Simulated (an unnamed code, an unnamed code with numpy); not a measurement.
# Calculated records

```
Carriers in InGa3N4 (ordered alloy, x = 0.75, cubic ordering, run in its primiti
1.0
     4.62336    0.00000    0.00000
     0.00000    4.62336    0.00000
     0.00000    0.00000    4.62336
Ga In N
3 1 4
Direct
  0.00000 0.00000 0.50000
  0.00000 0.50000 0.00000
  0.50000 0.00000 0.00000
  0.50000 0.50000 0.50000
  0.23549 0.23549 0.76451
  0.23549 0.76451 0.23549
  0.76451 0.23549 0.23549
  0.76451 0.76451 0.76451
# method: DFT r2SCAN, scalar-relativistic, plane waves, PAW; PAW set soft_1
# program: the unnamed code and the unnamed code with numpy post-processing
# settings of one run: cutoff 500 eV, 6×6×6 k-mesh, fixed occupations, PAW set soft 1
# cost: 6 runs, 3.6 min in all on 4 threads of Intel Xeon at 2.50GHz (Skylake/Cascade Lake), shared host (the runs of this entry)
# notes: The structure was built from a prototype and need not be the compound’s stable phase. The valence top is 3-fold degenerate, so holes have several branches whose masses depend on direction. Spin–orbit coupling, left out here, would split a branch off, which lowers the hole density of states and the p-type Seebeck coefficient. Semilocal functionals usually give gaps that are too small, and light masses that are too light along with them. Spin–orbit coupling is left out, which can shift and split bands of the heavier elements.
# gap: 1.365 eV, direct
# valence-band maximum: Γ
# conduction-band minimum: Γ
# electron masses (mₑ): 0.128, 0.128, 0.128
# hole masses along [100], from the top branch down (mₑ): 1.16, 1.16, 0.134
# hole masses along [111], from the top branch down (mₑ): 2.72, 2.72, 0.118
# Seebeck coefficient at 300 K, p-type 1e19 cm⁻³ (x, y, z): 469, 469, 469 µV/K
```

[Launcher and loader lines and one remark on files are left out of these logs.]

[Logs are printed without paths, hosts, clocks, repeated set-up lines and the standing remarks that a program may print on its own settings, such as how far it seeks lower states.]

[Hosts, paths, dates, database ids (printed as entryN), source tags and the programs' standing remarks are cut or masked in the printed files.]
